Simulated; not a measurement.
# Na on Hf(0001): change of the work function

Wanted: Δφ(θ) for Na/Hf(0001), starting from the fcc site.

Calculated with an electronic-structure code; plane-wave DFT, PBE, built-in PAW.

Most raw output is cut from this account.

## 1. The starting structure

The cell holds 4 atoms: 4 Hf. Its edges and angles: a = 3.200 Å, b = 3.200 Å, c = 25.594 Å, α = 90.0°, β = 90.0°, γ = 60.0°. Vacuum lies along c.

## 2. The clean slab

The bare slab comes first, as the zero from which every change is counted. The two lowest layers are held at bulk places and the upper ones relax. The dipole correction removes the false field that a one-sided slab makes across the periodic vacuum, so each face gets a flat vacuum level of its own.

Contents of input.yaml:

```yaml
crystal:
  lattice:
    - [3.2, 0.0, 0.0]
    - [1.6, 2.7712812921, 0.0]
    - [0.0, 0.0, 25.5936]
  atoms:
    - { symbol: Hf, position: [0.6666666667, 0.6666666667, 0.3516504126] }
    - { symbol: Hf, position: [0.0, 0.0, 0.4505501375] }
    - { symbol: Hf, position: [0.6666666667, 0.6666666667, 0.5494498625] }
    - { symbol: Hf, position: [0.0, 0.0, 0.6483495874] }
kpoints:
  mp_grid: { grid: [12, 12, 1] }
hamiltonian:
  xc: pbe
scf:
  occupations: { method: fermi_dirac, width: 0.1 }
  convergence: { dr2_threshold: 1.0e-08 }
efield:
  axis: 3
  dipole_correction: true
  ramp_position: 0.97
  ramp_width: 0.06
relax:
  f_tol: 0.02
  max_steps: 60
  constraints: [{ sites: [0, 1] }]
output:
  write_potential: true
  write_density: true
  volumetric_format: npy
```

Launch:

```bash
dft run input.yaml --threads 4 --pin off --max-ram 16384MiB --backend cpu --events-out ev --progress --plain --runs-dir out
```

Wall time 35 s (4 threads of Arm Neoverse V1, shared host); peak memory 0.71 GiB; 2.3 min of CPU time.

The steps of the relaxation:

```tsv
step	energy less that of the first step (eV)	largest force component (eV/Å)
1	0.0000	0.8192
2	0.0064	1.1135
3	-0.0592	0.1717
4	-0.0611	0.0471
5	-0.0613	0.0017
```

Relaxation step 2 was tried and not accepted.

Forces are held to the 6 operations that the run works with; a distortion that breaks them can't arise in this run.

The atoms that moved most (Å):

```tsv
atom	dx	dy	dz	length
Hf3	0.000	0.000	0.108	0.108
Hf4	0.000	0.000	-0.043	0.043
```

Numbers from this step:

| Property | Result |
| --- | --- |
| energy at zero smearing | -62883.4700 eV |
| work function, upper face | 4.332 eV |
| work function, lower face | 4.381 eV |
| dipole along the normal | 0.002372 e·Å |
| step between the vacuum levels | -0.04841 eV |

Running mean over 2.5312 Å of the planar mean; the ramp of the sawtooth is left out. Table of electron's electrostatic potential energy less the Fermi level by z:

z (Å), electron's electrostatic potential energy less the Fermi level (eV) and a bar from the least value:
```
      3.0       4.38 ##############################
      3.5       4.38 ##############################
      4.0       4.38 ##############################
      4.5       4.37 ##############################
      5.0       4.35 ##############################
      5.5       4.30 ##############################
      6.0       4.13 #############################
      6.5       3.64 ############################
      7.0       2.31 #########################
      7.5      -0.57 ##################
      8.0      -4.04 ##########
      8.5      -6.61 ####
      9.0      -7.41 ##
      9.5      -7.41 ##
     10.0      -7.30 ##
     10.5      -7.25 ##
     11.0      -7.26 ##
     11.5      -7.25 ##
     12.0      -7.07 ###
     12.5      -6.75 ###
     13.0      -6.68 ####
     13.5      -6.90 ###
     14.0      -7.23 ##
     14.5      -7.58 #
     15.0      -8.07 
     15.5      -8.20 
     16.0      -7.96 #
     16.5      -7.55 ##
     17.0      -6.75 ###
     17.5      -4.37 #########
     18.0      -0.94 #################
     18.5       2.06 ########################
     19.0       3.51 ############################
     19.5       4.05 #############################
     20.0       4.24 ##############################
     20.5       4.30 ##############################
     21.0       4.32 ##############################
     21.5       4.33 ##############################
     22.0       4.33 ##############################
     22.5       4.33 ##############################
```

The relaxation took 5 steps and lowered the energy by 0.061 eV; the largest force on the free atoms ends at 0.0017 eV/Å.

The work function of the upper face is 4.33 eV.

## 3. The covered slab, k-mesh 4×4×1, coverage 0.111 ML

System of this step: Na/Hf(0001). The cell holds 37 atoms: 36 Hf and 1 Na. Cell: a = 9.600 Å, b = 9.600 Å, c = 28.537 Å, α = 90.0°, β = 90.0°, γ = 60.0°. Vacuum lies along c.

The clean slab as it ended is repeated in the plane and the adsorbate is set on one face; the cell's size fixes the coverage, and the k-mesh shrinks with it to keep the sampling density about even. Adsorbate and upper layers relax, since the dipole depends on the height.

Contents of input.yaml:

```yaml
crystal:
  lattice:
    - [9.6, 0.0, 0.0]
    - [4.8, 8.3138438763, 0.0]
    - [0.0, 0.0, 28.537341711]
  atoms:
    - { symbol: Hf, position: [0.2222222222, 0.2222222222, 0.3153762565] }
    - { symbol: Hf, position: [0.0, 0.0, 0.4040740766] }
    - { symbol: Hf, position: [0.2222222222, 0.2222222222, 0.496570711] }
    - { symbol: Hf, position: [0.0, 0.0, 0.579949475] }
    - { symbol: Hf, position: [0.2222222222, 0.5555555556, 0.3153762565] }
    - { symbol: Hf, position: [0.0, 0.3333333333, 0.4040740766] }
    - { symbol: Hf, position: [0.2222222222, 0.5555555556, 0.496570711] }
    - { symbol: Hf, position: [0.0, 0.3333333333, 0.579949475] }
[... 25 atom lines left out ...]
    - { symbol: Hf, position: [0.6666666667, 0.6666666667, 0.4040740766] }
    - { symbol: Hf, position: [0.8888888889, 0.8888888889, 0.496570711] }
    - { symbol: Hf, position: [0.6666666667, 0.6666666667, 0.579949475] }
    - { symbol: Na, position: [0.1111111111, 0.1111111111, 0.6846237435] }
kpoints:
  mp_grid: { grid: [4, 4, 1] }
hamiltonian:
  xc: pbe
scf:
  occupations: { method: fermi_dirac, width: 0.1 }
  convergence: { dr2_threshold: 1.0e-08 }
efield:
  axis: 3
  dipole_correction: true
  ramp_position: 0.97
  ramp_width: 0.06
relax:
  f_tol: 0.02
  max_steps: 60
  constraints:
    - { sites: [0, 1, 4, 5, 8, 9, 12, 13, 16, 17, 20, 21, 24, 25, 28, 29, 32, 33] }
output:
  write_potential: true
  write_density: true
  volumetric_format: npy
```

Elapsed: 32 min, on 4 threads; peak memory 7.6 GiB; 2.1 h of CPU time.

The steps of the relaxation:

```tsv
step	energy less that of the first step (eV)	largest force component (eV/Å)
1	0.0000	0.1355
2	-0.0050	0.1512
3	-0.0191	0.0578
4	-0.0201	0.0107
```

The run keeps the 6 symmetry operations that it works with, so distortions that break them were not tested.

The atoms that moved most (Å):

```tsv
atom	dx	dy	dz	length
Na37	0.000	0.000	-0.091	0.091
Hf20	-0.012	-0.007	0.028	0.031
Hf24	0.000	0.014	0.028	0.031
Hf32	0.012	-0.007	0.028	0.031
Hf28	0.000	-0.006	0.022	0.023
Hf12	-0.005	0.003	0.022	0.023
Hf36	0.005	0.003	0.022	0.023
Hf8	0.000	-0.005	-0.021	0.022
```

Final coordinates:

```
Hf Na
1.0
     9.60000    0.00000    0.00000
     4.80000    8.31384    0.00000
     0.00000    0.00000   28.53734
Hf Na
36 1
Direct
  0.22222 0.22222 0.31538
  0.00000 0.00000 0.40407
  0.22290 0.22290 0.49601
  0.00029 0.00029 0.57920
  0.22222 0.55556 0.31538
  0.00000 0.33333 0.40407
  0.22223 0.55555 0.49718
  0.00029 0.33275 0.57920
  0.22222 0.88889 0.31538
  0.00000 0.66667 0.40407
  0.22290 0.88752 0.49601
  0.99927 0.66703 0.58073
  0.55556 0.22222 0.31538
  0.33333 0.00000 0.40407
  0.55555 0.22223 0.49718
  0.33275 0.00029 0.57920
  0.55556 0.55556 0.31538
  0.33333 0.33333 0.40407
  0.55555 0.55555 0.49718
  0.33252 0.33252 0.58094
  0.55556 0.88889 0.31538
  0.33333 0.66667 0.40407
  0.55724 0.88805 0.49629
  0.33252 0.66830 0.58094
  0.88889 0.22222 0.31538
  0.66667 0.00000 0.40407
  0.88752 0.22290 0.49601
  0.66703 0.99927 0.58073
  0.88889 0.55556 0.31538
  0.66667 0.33333 0.40407
  0.88805 0.55724 0.49629
  0.66830 0.33252 0.58094
  0.88889 0.88889 0.31538
  0.66667 0.66667 0.40407
  0.88805 0.88805 0.49629
  0.66703 0.66703 0.58073
  0.11111 0.11111 0.68143
```

Numbers from this step:

- energy at zero smearing: -567438.4399 eV
- work function, upper face: 3.168 eV
- work function, lower face: 4.379 eV
- dipole along the normal: 0.5337 e·Å
- step between the vacuum levels: -1.210 eV

Running mean over 2.5312 Å of the planar mean; the ramp of the sawtooth is left out. Table of electron's electrostatic potential energy less the Fermi level by z:

```tsv
z (Å)	electron's electrostatic potential energy less the Fermi level (eV)
4	4.38
5	4.35
6	4.12
7	2.31
8	-4.05
9	-7.41
10	-7.30
11	-7.26
12	-7.08
13	-6.70
14	-7.24
15	-8.01
16	-7.91
17	-6.73
18	-1.24
19	2.59
20	2.88
21	3.07
22	3.16
23	3.17
24	3.17
25	3.17
```

The relaxation took 4 steps and lowered the energy by 0.020 eV; the largest force on the free atoms ends at 0.011 eV/Å.

The covered face has 3.17 eV, -1.16 eV against the clean one; the bare back face has moved by -0.00 eV, a measure of how thin the slab is.

## 4. Adsorbate added, k-mesh 6×6×1, coverage 0.25 ML

System of this step: Na/Hf(0001). The cell holds 17 atoms: 16 Hf and 1 Na. Cell: a = 6.400 Å, b = 6.400 Å, c = 28.537 Å, α = 90.0°, β = 90.0°, γ = 60.0°. Vacuum lies along c.

Another coverage, to see how the dipoles act on each other as their distance changes.

Contents of input.yaml:

```yaml
crystal:
  lattice:
    - [6.4, 0.0, 0.0]
    - [3.2, 5.5425625842, 0.0]
    - [0.0, 0.0, 28.537341711]
  atoms:
    - { symbol: Hf, position: [0.3333333333, 0.3333333333, 0.3153762565] }
    - { symbol: Hf, position: [0.0, 0.0, 0.4040740766] }
    - { symbol: Hf, position: [0.3333333333, 0.3333333333, 0.496570711] }
    - { symbol: Hf, position: [0.0, 0.0, 0.579949475] }
    - { symbol: Hf, position: [0.3333333333, 0.8333333333, 0.3153762565] }
    - { symbol: Hf, position: [0.0, 0.5, 0.4040740766] }
    - { symbol: Hf, position: [0.3333333333, 0.8333333333, 0.496570711] }
    - { symbol: Hf, position: [0.0, 0.5, 0.579949475] }
    - { symbol: Hf, position: [0.8333333333, 0.3333333333, 0.3153762565] }
    - { symbol: Hf, position: [0.5, 0.0, 0.4040740766] }
    - { symbol: Hf, position: [0.8333333333, 0.3333333333, 0.496570711] }
    - { symbol: Hf, position: [0.5, 0.0, 0.579949475] }
    - { symbol: Hf, position: [0.8333333333, 0.8333333333, 0.3153762565] }
    - { symbol: Hf, position: [0.5, 0.5, 0.4040740766] }
    - { symbol: Hf, position: [0.8333333333, 0.8333333333, 0.496570711] }
    - { symbol: Hf, position: [0.5, 0.5, 0.579949475] }
    - { symbol: Na, position: [0.1666666667, 0.1666666667, 0.6846237435] }
kpoints:
  mp_grid: { grid: [6, 6, 1] }
hamiltonian:
  xc: pbe
scf:
  occupations: { method: fermi_dirac, width: 0.1 }
  convergence: { dr2_threshold: 1.0e-08 }
efield:
  axis: 3
  dipole_correction: true
  ramp_position: 0.97
  ramp_width: 0.06
relax:
  f_tol: 0.02
  max_steps: 60
  constraints: [{ sites: [0, 1, 4, 5, 8, 9, 12, 13] }]
output:
  dos: { projected: true, e_range: [-8, 4] }
  write_potential: true
  write_density: true
  volumetric_format: npy
  elf: true
```

Elapsed: 6.8 min, on 4 threads; peak memory 5.6 GiB; 27 min of CPU time.

Step by step:

```tsv
step	energy less that of the first step (eV)	largest force component (eV/Å)
1	0.0000	0.3628
2	-0.0043	0.3817
3	-0.0278	0.0748
4	-0.0294	0.0103
```

The run keeps the 6 symmetry operations that it works with, so distortions that break them were not tested.

The atoms that moved most (Å):

```tsv
atom	dx	dy	dz	length
Na17	0.000	0.000	-0.116	0.116
Hf16	0.000	0.000	0.070	0.070
Hf15	0.000	0.000	-0.032	0.032
Hf8	0.000	0.012	0.004	0.013
Hf12	0.010	-0.006	0.004	0.013
Hf4	-0.010	-0.006	0.004	0.013
Hf7	0.000	-0.008	0.005	0.009
Hf3	0.007	0.004	0.005	0.009
```

The relaxed structure:

```
Hf Na
1.0
     6.40000    0.00000    0.00000
     3.20000    5.54256    0.00000
     0.00000    0.00000   28.53734
Hf Na
16 1
Cartesian
  3.2000 1.8475 9.0000
  0.0000 0.0000 11.5312
  3.2069 1.8515 14.1759
  -0.0105 -0.0061 16.5547
  4.8000 4.6188 9.0000
  1.6000 2.7713 11.5312
  4.8000 4.6108 14.1759
  1.6000 2.7834 16.5547
  6.4000 1.8475 9.0000
  3.2000 0.0000 11.5312
  6.3931 1.8515 14.1759
  3.2105 -0.0061 16.5547
  8.0000 4.6188 9.0000
  4.8000 2.7713 11.5312
  8.0000 4.6188 14.1391
  4.8000 2.7713 16.6199
  1.6000 0.9238 19.4210
```

Numbers from this step:

- energy at zero smearing: -253020.9983 eV
- work function, upper face: 2.248 eV
- work function, lower face: 4.374 eV
- dipole along the normal: 0.4168 e·Å
- step between the vacuum levels: -2.126 eV

The density of states has structure finer than the step of the table below, so its rows give means over 0.25 eV, whole bins alone (the curve runs from -8 to 1.98 eV). Peaks (eV: height): -1.170: 52.4, -1.080: 58.6, -0.930: 61.3, -0.450: 44.8, 0.360: 51.9, 0.540: 42.8, 1.050: 63.4.

Table of density of states by energy, zero at the Fermi level; means over each step:

energy (eV), density of states (states/eV a cell) and a bar:
```
    -7.00        0.0 
    -6.75        0.9 #
    -6.50        1.0 #
    -6.25        1.1 #
    -6.00        1.2 #
    -5.75        2.2 ##
    -5.50        2.9 ##
    -5.25        2.3 ##
    -5.00        2.2 ##
    -4.75        4.2 ####
    -4.50        3.8 ###
    -4.25        3.3 ###
    -4.00        3.7 ###
    -3.75        9.9 ########
    -3.50        4.0 ###
    -3.25       13.6 ############
    -3.00        9.6 ########
    -2.75       12.9 ###########
    -2.50       13.8 ############
    -2.25       13.8 ############
    -2.00       11.8 ##########
    -1.75        6.7 ######
    -1.50       15.7 #############
    -1.25       23.1 ####################
    -1.00       30.7 ##########################
    -0.75       16.6 ##############
    -0.50       18.3 ################
    -0.25       20.6 ##################
     0.00       22.7 ###################
     0.25       23.4 ####################
     0.50       28.4 ########################
     0.75       24.1 #####################
     1.00       35.2 ##############################
     1.25       24.0 ####################
     1.50       16.6 ##############
     1.75       20.6 ##################
```

Projected DOS per atom over height of the atomic layer and energy from the Fermi level. Layers: Hf4 Hf4 Hf4 Hf4 Na from below.

Values in states/eV, 22 rows by 5 columns, each cell a mean:
```
1.20 1.38 1.63 1.53 0.84
0.87 1.06 1.28 1.31 0.62
1.81 1.51 1.50 1.79 0.54
1.91 1.19 1.09 1.49 0.12
1.92 0.98 0.89 1.49 0.17
1.21 0.73 0.55 0.93 0.15
1.58 1.80 1.76 1.90 0.91
0.97 0.89 1.02 1.23 0.13
0.52 0.62 0.61 0.50 0.02
0.74 0.92 0.96 0.73 0.03
0.67 0.73 0.79 0.75 0.04
0.53 0.76 0.82 0.57 0.04
0.38 0.54 0.57 0.41 0.04
0.22 0.16 0.16 0.21 0.03
0.24 0.26 0.27 0.24 0.02
0.14 0.13 0.13 0.13 0.01
0.14 0.18 0.18 0.15 0.01
0.07 0.11 0.12 0.07 0.00
0.03 0.09 0.10 0.04 0.00
0.01 0.04 0.04 0.02 0.00
0.00 0.00 0.00 0.00 0.00
0.00 0.00 0.00 0.00 0.00
```
Columns: height of the atomic layer (Å) from 9 to 19.4 (not evenly spaced); rows upwards: energy from the Fermi level (eV) from -7.96 to 1.95.

Valence density in the ca plane at fractional y = 0.000, with atoms of Hf within 0.2 Å of it. It is the smooth field of the valence electrons, not physical close to the nuclei.

Ten steps, logarithmic in the rise over the least value, from '0' (0 e/Å³) to '9' (31 e/Å³), each cell a mean:
```
11589852101111125898410000000000000000000000
11256531001111113565200000000000000000000000
11122210011111111222100000000000000000000000
10011100012221111110000000000000000000000000
10111100012221111111000000000000000000000000
11122210011111111222100000000000000000000000
11356531001111113565200000000000000000000000
11589852101111125898410000000000000000000000
12589952111111126998510000000000000000000000
11468741101111114786310000000000000000000000
11134311001111112343100000000000000000000000
10111110011221111111000000000000000000000000
10011000012221111110000000000000000000000000
10111110011221111111000000000000000000000000
11134321001111112343100000000000000000000000
11478741101111114786310000000000000000000000
12589952111111126998510000000000000000000000
```
Columns run along c (16.0 Å, from fractional 0.35 to 0.91 of the cell), rows up along a (6.4 Å). Atoms in or near the plane, at fractional coordinates: Hf at (0.40, 0.00), Hf at (0.58, 0.00), Hf at (0.40, 0.50), Hf at (0.58, 0.50).

ELF in the ca plane at fractional y = 0.000, with atoms of Hf within 0.2 Å of it. It is the smooth field of the valence electrons, not physical close to the nuclei.

Values, 9 rows by 16 columns, each cell a mean:
```
0.32 0.74 0.39 0.43 0.49 0.35 0.73 0.41 0.19 0.23 0.14 0.06 0.01 0.00 0.00 0.00
0.30 0.24 0.27 0.20 0.21 0.28 0.26 0.24 0.33 0.19 0.08 0.02 0.00 0.00 0.00 0.00
0.33 0.24 0.32 0.20 0.23 0.30 0.25 0.28 0.36 0.19 0.07 0.02 0.00 0.00 0.00 0.00
0.28 0.64 0.33 0.36 0.38 0.31 0.63 0.34 0.21 0.21 0.12 0.05 0.01 0.00 0.00 0.00
0.38 0.82 0.49 0.54 0.70 0.41 0.81 0.51 0.22 0.20 0.14 0.12 0.03 0.00 0.00 0.00
0.26 0.46 0.26 0.28 0.25 0.27 0.45 0.27 0.29 0.04 0.04 0.16 0.08 0.01 0.00 0.00
0.36 0.25 0.37 0.20 0.26 0.31 0.28 0.37 0.31 0.09 0.03 0.15 0.11 0.01 0.00 0.00
0.27 0.33 0.25 0.24 0.21 0.26 0.33 0.24 0.30 0.04 0.03 0.16 0.09 0.01 0.00 0.00
0.36 0.80 0.46 0.50 0.63 0.39 0.79 0.48 0.24 0.16 0.12 0.14 0.04 0.01 0.00 0.00
```
Columns run along c (16.0 Å, from fractional 0.35 to 0.91 of the cell), rows up along a (6.4 Å). Atoms in or near the plane, at fractional coordinates: Hf at (0.40, 0.00), Hf at (0.58, 0.00), Hf at (0.40, 0.50), Hf at (0.58, 0.50).

Electrostatic potential energy in the ca plane at fractional y = 0.000, with atoms of Hf within 0.2 Å of it. With pseudopotentials it is smooth inside the atoms' cores, unlike the true potential.

Ten even steps from '0' (-35 eV) to '9' (9 eV), each cell a mean:
```
87200026899999861000279999999999999999999999
98521157898888875112589999999999999999999999
88866688987678887666899999999999999999999999
89988899986557899888999999999999999999999999
89988899986557899888999999999999999999999999
88865678987678887656899999999999999999999999
98520157898888874102589999999999999999999999
87200026899999861000279999999999999999999999
86201016899999861010268999999999999999999999
97400037899999873000479999999999999999999999
98743468988778886435789999899999999999999999
89887889987667898878899998888999999999999999
89988899986557899989999998888999999999999999
89887789987667898878899998888999999999999999
98643468988778886434789999899999999999999999
97300037899999873000479999999999999999999999
86201016899999861010268999999999999999999999
```
Columns run along c (16.0 Å, from fractional 0.35 to 0.91 of the cell; values clipped at the 3rd and 97th percentile), rows up along a (6.4 Å). Atoms in or near the plane, at fractional coordinates: Hf at (0.40, 0.00), Hf at (0.58, 0.00), Hf at (0.40, 0.50), Hf at (0.58, 0.50).

The relaxation took 4 steps and lowered the energy by 0.029 eV; the largest force on the free atoms ends at 0.010 eV/Å.

By hand: a sheet of dipoles makes a step −p/(ε₀A) in the electron's potential. With e/ε₀ = 180.95 V·Å, p = 0.4168 e·Å and A = 35.47 Å², that is −180.95 × (0.4168) / 35.47 = -2.126 eV, and the two vacuum levels of the run differ by -2.126 eV.

The covered face has 2.25 eV, -2.08 eV against the clean one; the bare back face has moved by -0.01 eV, a measure of how thin the slab is.

[end of part 1 of 2]

[Logs are printed without paths, hosts, clocks, repeated set-up lines and the standing remarks that a program may print on its own settings, such as how far it seeks lower states.]

[Hosts, paths, dates, database ids (printed as entryN), source tags and the programs' standing remarks are cut or masked in the printed files.]

[Maps of the electrostatic potential energy from the program leave out the sawtooth potential of an applied field or a dipole correction, so their vacuum need not be flat; planar profiles and work functions include it.]

[The density of states shown here was stored with 400 of the rows of the run's finer table, so its peaks can read low, often by over a quarter, or be missed, and its means over a window can be off by a tenth or more.]
